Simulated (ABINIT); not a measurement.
# AlH3 (Pm-3m): from the cell to the phonon bands, part 4 of 7

How does AlH3 (Pm-3m) vibrate, and is this structure a minimum?

ABINIT 10.8.3; DFT LDA, scalar-relativistic, plane waves, PseudoDojo stringent norm-conserving pseudopotentials.

So far. Step 7 (Zone-centre response): The acoustic modes at Γ come out as far as 2.0 cm⁻¹ from zero, where they should vanish, a small numerical error. Step 8 (Zone-centre analysis): The rule moves no optical mode by more than 0.1 cm⁻¹. The relaxed cell has a = 3.387 Å (conventional setting).

The structure was built from a prototype and need not be the compound's stable phase.

## Step 9: Sum rules set otherwise (asr 0)

Without the rule the raw error of the acoustic modes shows.

anaddb.abi reads:

```
ddb_filepath "gamma_DDB"
output_file "anaddb.abo"
outdata_prefix "anaddb"
asr 0
chneut 0
enunit 2
eivec 1
nph1l 1
qph1l 0.0 0.0 0.0 1.0
```

mrgddb.in reads:

```
gamma_DDB
merged
2
dfpt_gammao_DDB
gso_DDB
```

Command:

```
$ mrgddb < mrgddb.in > mrgddb.log
$ OMP_NUM_THREADS=1 anaddb anaddb.abi > anaddb.log
```

Numbers of over 12 decimals in the logs are rounded to 6 here.

anaddb.abo, the main output file:

```text
-outvars_anaddb: echo values of input variables ----------------------

 Miscellaneous information :
      enunit         2
       eivec         1
      chneut         0
 First list of wavevector (reduced coord.) :
       nph1l         1
       qph1l
                     0.00000000E+00  0.00000000E+00  0.00000000E+00    1.000E+00

================================================================================

 read the DDB information and perform some checks

  ==== Info on the Cryst% object ====
 Real(R)+Recip(G) space primitive vectors, cartesian coordinates (Bohr,Bohr^-1):
 R(1)=  6.4007427  0.0000000  0.0000000  G(1)=  0.1562319  0.0000000  0.0000000
 R(2)=  0.0000000  6.4007427  0.0000000  G(2)=  0.0000000  0.1562319  0.0000000
 R(3)=  0.0000000  0.0000000  6.4007427  G(3)=  0.0000000  0.0000000  0.1562319
 Unit cell volume ucvol=  2.6223527E+02 bohr^3
 Angles (23,13,12)=  9.00000000E+01  9.00000000E+01  9.00000000E+01 degrees
 Time-reversal symmetry is present
 Reduced atomic positions [iatom, xred, symbol]:
    1)    0.0000000  0.0000000  0.0000000  Al
    2)    0.5000000  0.0000000  0.0000000   H
    3)    0.0000000  0.5000000  0.0000000   H
    4)    0.0000000  0.0000000  0.5000000   H

 DDB file with 3 blocks has been read.

================================================================================

 Treat the first list of vectors

  Phonon wavevector (reduced coordinates) :  0.00000  0.00000  0.00000
 Phonon energies in Hartree :
  -9.225129E-06 -9.225129E-06 -9.225129E-06  2.196476E-03  2.196476E-03
   2.196476E-03  2.558501E-03  2.558501E-03  2.558501E-03  8.700443E-03
   8.700443E-03  8.700443E-03
 Phonon energies in meV     :
- -2.510286E-01 -2.510286E-01 -2.510285E-01  5.976917E+01  5.976917E+01
-  5.976917E+01  6.962036E+01  6.962036E+01  6.962036E+01  2.367511E+02
-  2.367511E+02  2.367511E+02
 Phonon frequencies in cm-1    :
- -2.024682E+00 -2.024682E+00 -2.024682E+00  4.820708E+02  4.820708E+02
-  4.820708E+02  5.615261E+02  5.615261E+02  5.615261E+02  1.909527E+03
-  1.909527E+03  1.909527E+03
 Phonon frequencies in Thz     :
- -6.069844E-02 -6.069843E-02 -6.069843E-02  1.445212E+01  1.445212E+01
-  1.445212E+01  1.683413E+01  1.683413E+01  1.683413E+01  5.724617E+01
-  5.724617E+01  5.724617E+01
 Phonon energies in Kelvin  :
- -2.913065E+00 -2.913065E+00 -2.913065E+00  6.935924E+02  6.935924E+02
-  6.935924E+02  8.079107E+02  8.079107E+02  8.079107E+02  2.747383E+03
-  2.747383E+03  2.747383E+03

 Eigendisplacements
 (will be given, for each mode : in cartesian coordinates
   for each atom the real part of the displacement vector,
   then the imaginary part of the displacement vector - absolute values smaller than 1.0d-7 are set to zero)
  Mode number    1   Energy   -9.225129E-06
 Attention : low frequency mode.
   (Could be unstable or acoustic mode)
-  1  0.00000000E+00  0.00000000E+00  4.27574995E-03
-     0.00000000E+00  0.00000000E+00  0.00000000E+00
-  2  0.00000000E+00  0.00000000E+00  4.27683034E-03
-     0.00000000E+00  0.00000000E+00  0.00000000E+00
-  3  0.00000000E+00  0.00000000E+00  4.27683034E-03
-     0.00000000E+00  0.00000000E+00  0.00000000E+00
-  4  0.00000000E+00  0.00000000E+00  4.27600286E-03
-     0.00000000E+00  0.00000000E+00  0.00000000E+00
  Mode number    2   Energy   -9.225129E-06
 Attention : low frequency mode.
   (Could be unstable or acoustic mode)
-  1  1.51969949E-06  4.27574968E-03  0.00000000E+00
-     0.00000000E+00  0.00000000E+00  0.00000000E+00
-  2  1.51978938E-06  4.27683007E-03  0.00000000E+00
-     0.00000000E+00  0.00000000E+00  0.00000000E+00
-  3  1.52008349E-06  4.27600259E-03  0.00000000E+00
-     0.00000000E+00  0.00000000E+00  0.00000000E+00
-  4  1.52008349E-06  4.27683007E-03  0.00000000E+00
-     0.00000000E+00  0.00000000E+00  0.00000000E+00
  Mode number    3   Energy   -9.225129E-06
 Attention : low frequency mode.
   (Could be unstable or acoustic mode)
-  1  4.27574968E-03 -1.51969967E-06  0.00000000E+00
-     0.00000000E+00  0.00000000E+00  0.00000000E+00
-  2  4.27600259E-03 -1.52008366E-06  0.00000000E+00
-     0.00000000E+00  0.00000000E+00  0.00000000E+00
-  3  4.27683007E-03 -1.51978956E-06  0.00000000E+00
-     0.00000000E+00  0.00000000E+00  0.00000000E+00
-  4  4.27683007E-03 -1.52008366E-06  0.00000000E+00
-     0.00000000E+00  0.00000000E+00  0.00000000E+00
  Mode number    4   Energy    2.196476E-03
-  1  0.00000000E+00  0.00000000E+00 -1.27949377E-03
-     0.00000000E+00  0.00000000E+00  0.00000000E+00
-  2  0.00000000E+00 -4.95058860E-07  1.56878132E-02
-     0.00000000E+00  0.00000000E+00  0.00000000E+00
-  3 -1.63166414E-07  0.00000000E+00  1.56878132E-02
-     0.00000000E+00  0.00000000E+00  0.00000000E+00
-  4 -1.63166414E-07 -4.95058860E-07  2.86703607E-03
-     0.00000000E+00  0.00000000E+00  0.00000000E+00
  Mode number    5   Energy    2.196476E-03
-  1  0.00000000E+00 -1.27949377E-03  0.00000000E+00
-     0.00000000E+00  0.00000000E+00  0.00000000E+00
-  2  0.00000000E+00  1.56878132E-02  4.95054517E-07
-     0.00000000E+00  0.00000000E+00  0.00000000E+00
-  3 -4.17557288E-07  2.86703607E-03  4.95054517E-07
-     0.00000000E+00  0.00000000E+00  0.00000000E+00
-  4 -4.17557288E-07  1.56878132E-02  0.00000000E+00
-     0.00000000E+00  0.00000000E+00  0.00000000E+00
  Mode number    6   Energy    2.196476E-03
-  1  1.27949377E-03  0.00000000E+00  0.00000000E+00
-     0.00000000E+00  0.00000000E+00  0.00000000E+00
-  2 -2.86703607E-03 -4.17552139E-07 -1.63179591E-07
-     0.00000000E+00  0.00000000E+00  0.00000000E+00
-  3 -1.56878132E-02  0.00000000E+00 -1.63179591E-07
-     0.00000000E+00  0.00000000E+00  0.00000000E+00
-  4 -1.56878132E-02 -4.17552139E-07  0.00000000E+00
-     0.00000000E+00  0.00000000E+00  0.00000000E+00
  Mode number    7   Energy    2.558501E-03
-  1  0.00000000E+00  0.00000000E+00  0.00000000E+00
-     0.00000000E+00  0.00000000E+00  0.00000000E+00
-  2  0.00000000E+00  1.73361999E-06 -1.64963404E-02
-     0.00000000E+00  0.00000000E+00  0.00000000E+00
-  3  1.05079837E-07  0.00000000E+00  1.64963404E-02
-     0.00000000E+00  0.00000000E+00  0.00000000E+00
-  4 -1.05079837E-07 -1.73361999E-06  0.00000000E+00
-     0.00000000E+00  0.00000000E+00  0.00000000E+00
  Mode number    8   Energy    2.558501E-03
-  1  0.00000000E+00  0.00000000E+00  0.00000000E+00
-     0.00000000E+00  0.00000000E+00  0.00000000E+00
-  2  0.00000000E+00  1.64963403E-02  1.73361520E-06
-     0.00000000E+00  0.00000000E+00  0.00000000E+00
-  3 -7.51644347E-07  0.00000000E+00 -1.73361520E-06
-     0.00000000E+00  0.00000000E+00  0.00000000E+00
-  4  7.51644347E-07 -1.64963403E-02  0.00000000E+00
-     0.00000000E+00  0.00000000E+00  0.00000000E+00
  Mode number    9   Energy    2.558501E-03
-  1  0.00000000E+00  0.00000000E+00  0.00000000E+00
-     0.00000000E+00  0.00000000E+00  0.00000000E+00
-  2  0.00000000E+00  7.51633300E-07  1.05158828E-07
-     0.00000000E+00  0.00000000E+00  0.00000000E+00
-  3  1.64963404E-02  0.00000000E+00 -1.05158828E-07
-     0.00000000E+00  0.00000000E+00  0.00000000E+00
-  4 -1.64963404E-02 -7.51633300E-07  0.00000000E+00
-     0.00000000E+00  0.00000000E+00  0.00000000E+00
  Mode number   10   Energy    8.700443E-03
-  1  0.00000000E+00  0.00000000E+00  6.42288156E-04
-     0.00000000E+00  0.00000000E+00  0.00000000E+00
-  2  0.00000000E+00  0.00000000E+00  2.78037537E-03
-     0.00000000E+00  0.00000000E+00  0.00000000E+00
-  3  0.00000000E+00  0.00000000E+00  2.78037537E-03
-     0.00000000E+00  0.00000000E+00  0.00000000E+00
-  4  0.00000000E+00  0.00000000E+00 -2.27542172E-02
-     0.00000000E+00  0.00000000E+00  0.00000000E+00
  Mode number   11   Energy    8.700443E-03
-  1  0.00000000E+00 -6.42288156E-04  0.00000000E+00
-     0.00000000E+00  0.00000000E+00  0.00000000E+00
-  2 -7.80754148E-07 -2.78037537E-03  0.00000000E+00
-     0.00000000E+00  0.00000000E+00  0.00000000E+00
-  3  0.00000000E+00  2.27542172E-02  0.00000000E+00
-     0.00000000E+00  0.00000000E+00  0.00000000E+00
-  4  0.00000000E+00 -2.78037537E-03  0.00000000E+00
-     0.00000000E+00  0.00000000E+00  0.00000000E+00
  Mode number   12   Energy    8.700443E-03
-  1  6.42288156E-04  0.00000000E+00  0.00000000E+00
-     0.00000000E+00  0.00000000E+00  0.00000000E+00
-  2 -2.27542172E-02  0.00000000E+00  0.00000000E+00
-     0.00000000E+00  0.00000000E+00  0.00000000E+00
-  3  2.78037537E-03 -7.80754148E-07  0.00000000E+00
-     0.00000000E+00  0.00000000E+00  0.00000000E+00
-  4  2.78037537E-03  0.00000000E+00  0.00000000E+00
-     0.00000000E+00  0.00000000E+00  0.00000000E+00

 Analysis of degeneracies and characters (maximum tolerance=1.00E-06 a.u.)
 For each vibration mode, or group of modes if degenerate,
 the characters are given for each symmetry operation (see the list in the log file).
 Symmetry characters of vibration mode #   1
       degenerate with vibration modes #   2 to    3
  3.0 -3.0 -1.0  1.0 -1.0  1.0 -1.0  1.0  1.0 -1.0 -1.0  1.0  1.0 -1.0 -1.0  1.0
 -0.0  0.0 -0.0  0.0  0.0 -0.0  0.0 -0.0  1.0 -1.0 -1.0  1.0 -1.0  1.0  1.0 -1.0
 -0.0  0.0  0.0 -0.0  0.0 -0.0 -0.0  0.0  1.0 -1.0  1.0 -1.0 -1.0  1.0 -1.0  1.0
 Symmetry characters of vibration mode #   4
       degenerate with vibration modes #   5 to    6
  3.0 -3.0 -1.0  1.0 -1.0  1.0 -1.0  1.0  1.0 -1.0 -1.0  1.0  1.0 -1.0 -1.0  1.0
  0.0 -0.0  0.0 -0.0 -0.0  0.0 -0.0  0.0  1.0 -1.0 -1.0  1.0 -1.0  1.0  1.0 -1.0
  0.0 -0.0 -0.0  0.0 -0.0  0.0  0.0 -0.0  1.0 -1.0  1.0 -1.0 -1.0  1.0 -1.0  1.0
 Symmetry characters of vibration mode #   7
       degenerate with vibration modes #   8 to    9
  3.0 -3.0 -1.0  1.0 -1.0  1.0 -1.0  1.0 -1.0  1.0  1.0 -1.0 -1.0  1.0  1.0 -1.0
 -0.0  0.0 -0.0  0.0 -0.0  0.0  0.0 -0.0 -1.0  1.0  1.0 -1.0  1.0 -1.0 -1.0  1.0
 -0.0  0.0 -0.0  0.0  0.0 -0.0 -0.0  0.0 -1.0  1.0 -1.0  1.0  1.0 -1.0  1.0 -1.0
 Symmetry characters of vibration mode #  10
       degenerate with vibration modes #  11 to   12
  3.0 -3.0 -1.0  1.0 -1.0  1.0 -1.0  1.0  1.0 -1.0 -1.0  1.0  1.0 -1.0 -1.0  1.0
 -0.0  0.0 -0.0  0.0  0.0 -0.0  0.0 -0.0  1.0 -1.0 -1.0  1.0 -1.0  1.0  1.0 -1.0
 -0.0  0.0  0.0 -0.0  0.0 -0.0 -0.0  0.0  1.0 -1.0  1.0 -1.0 -1.0  1.0 -1.0  1.0
-
```

Wall time 0.82 s (1 thread of Intel Xeon at 2.70GHz, shared host).

Zone-centre frequencies as printed; negative means imaginary. Modes:

| mode | frequency (cm⁻¹) |
| --- | --- |
| 1 | -2.02 |
| 2 | -2.02 |
| 3 | -2.02 |
| 4 | 482.1 |
| 5 | 482.1 |
| 6 | 482.1 |
| 7 | 561.5 |
| 8 | 561.5 |
| 9 | 561.5 |
| 10 | 1910 |
| 11 | 1910 |
| 12 | 1910 |

## Step 10: Ground state

Scaled from the time of the run at Γ, the full q mesh would overrun the time at hand on this k mesh, so the ground state is made again on a coarser one.

gs.abi reads:

```
# ground state
tolvrs 1.0d-16
prtden 1
prtwf 1

# basis, mesh and filling
ecut 31.0
ngkpt 4 4 4
nshiftk 1
shiftk 0.0 0.0 0.0
istwfk *1
occopt 3
tsmear 0.01
nband 8
nstep 100
diemac 1000000.0
prtebands 0
prtgsr 0
useylm 1

# cell and atoms
acell 6.400742674 6.400742674 6.400742674
rprim 
    1.0 0.0 0.0
    0.0 1.0 0.0
    0.0 0.0 1.0
ntypat 2
znucl 13 1
natom 4
typat 1 2 2 2
xred 
    0.0 0.0 0.0
    0.5 0.0 0.0
    0.0 0.5 0.0
    0.0 0.0 0.5
pp_dirpath "./pseudo"
pseudos "Al.upf, H.upf"
```

Command:

```
$ OMP_NUM_THREADS=1 mpirun -n 2 abinit gs.abi > gs.log
```

gs.abo, the main output file:

```text
[banners, grids, parts of the stress and lines that vanish by symmetry left out]
- input  file    -> gs.abi
- output file    -> gs.abo
- root for input  files -> gsi
[...]
Symmetries : space group Pm -3 m (#221); Bravais cP (primitive cubic)
[...]
mpw =        2176          nfft =       46656          nkpt =          10
[...]
== DATASET  1 ==================================================================
[...]
cutoff_energies: {ecut:  31.0, pawecutdg:  -1.0, }
[...]
ETOT  1  -4.066469    -4.066E+00 1.404E-02 3.654E+01
 ETOT  2  -4.082146    -1.568E-02 7.059E-04 6.556E-01
 ETOT  3  -4.082196    -4.941E-05 1.298E-03 1.121E-01
 ETOT  4  -4.082201    -5.203E-06 7.716E-05 1.116E-03
 ETOT  5  -4.082201    -4.147E-08 7.354E-05 2.767E-06
[...]
ETOT  9  -4.082201    -7.550E-14 6.099E-07 1.816E-14
 ETOT 10  -4.082201     1.457E-13 1.416E-07 1.681E-17
 At SCF step   10       vres2   =  1.68E-17 < tolvrs=  1.00E-16 =>converged.
[...]
sigma(1 1)= -4.20425543E-06  sigma(3 2)=  0.00000000E+00
  sigma(2 2)= -4.20425543E-06  sigma(3 1)=  0.00000000E+00
  sigma(3 3)= -4.20425543E-06  sigma(2 1)=  0.00000000E+00
[...]
convergence: {deltae:  1.457E-13, res2:  1.681E-17, residm:  1.416E-07, diffor: null, }
etotal    :  -4.08220110E+00
[...]
sigma(1 1)= -4.20425543E-06  sigma(3 2)=  0.00000000E+00
  sigma(2 2)= -4.20425543E-06  sigma(3 1)=  0.00000000E+00
  sigma(3 3)= -4.20425543E-06  sigma(2 1)=  0.00000000E+00
[...]
- sigma(1 1)= -1.23693465E-01  sigma(3 2)=  0.00000000E+00
- sigma(2 2)= -1.23693465E-01  sigma(3 1)=  0.00000000E+00
- sigma(3 3)= -1.23693465E-01  sigma(2 1)=  0.00000000E+00
[...]
fcart     -0.0000000000E+00 -0.0000000000E+00 -0.0000000000E+00
           strten     -4.2042554299E-06 -4.2042554299E-06 -4.2042554299E-06
================================================================================

[key lines of the parts left out:]
pressure_GPa:   1.2369E-01
```

The job ended after 4.9 s (2 MPI ranks).

Read from the output:

| Quantity | Value |
| --- | --- |
| pressure | 0.1237 GPa |
| gap on the k-mesh | 0.4185 eV |

(Part 4 of 7 ends here.)

[Host names and launcher messages were left out of these logs when they were recorded.]

[Logs are printed without paths, hosts, clocks, repeated set-up lines and the standing remarks that a program may print on its own settings, such as how far it seeks lower states.]

[Hosts, paths, dates, database ids (printed as entryN), source tags and the programs' standing remarks are cut or masked in the printed files.]
